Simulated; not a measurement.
# Calculated records

### Current across vacuum gaps: Mg(0001) / 3.5 Å vacuum / Mg(0001) and others

The cell holds 20 atoms: 20 Mg. Cell: a = 3.209 Å, b = 3.209 Å, c = 64.393 Å, α = 90.0°, β = 90.0°, γ = 120.0°. It derives from Mg. Regions: left lead, 10 atoms (10 Mg); right lead, 10 atoms (10 Mg). Vacuum lies along c.

| Quantity | Value |
| --- | --- |
| method | plane-wave DFT, PBEsol, PAW files; density and current solved under bias between two reservoirs (Landauer), atoms on ideal sites |
| program | unnamed code |
| settings of one run | cutoff 420 eV, 7×7×1 k-mesh, Fermi-Dirac occupations, smearing width 0.1 eV, left face Mg(0001), right face Mg(0001), gap 3.5 A, plane to plane |
| cost | 4 runs, 8.7 min in all on 8 threads of Arm Neoverse V2, shared host (the runs of this entry) |
| notes | The program’s warnings: xc potential rough in thin density. |
| I/V at 0.25 V, gap 3.5 Å | 0.6186 G0 per cell |
| I/V at 0.25 V, gap 4.5 Å | 0.2176 G0 per cell |
| I/V at 0.25 V, gap 5.5 Å | 0.05164 G0 per cell |
| I/V at 0.25 V, gap 6.5 Å | 0.009018 G0 per cell |
| decay constant β over all gaps | 1.41 Å⁻¹ |
| decay constant β between the two widest gaps | 1.75 Å⁻¹ |
| apparent barrier ħ²β²/8m from the widest gaps | 2.90 eV |

Between the two widest gaps the current (at 0.25 V) falls by a factor of 5.7 per ångström (β = 1.7 Å⁻¹), an apparent barrier of 2.9 eV. The gaps are counted from plane to plane of nuclei.

[Hosts, paths, dates, database ids (printed as entryN), source tags and the programs' standing remarks are cut or masked in the printed files.]
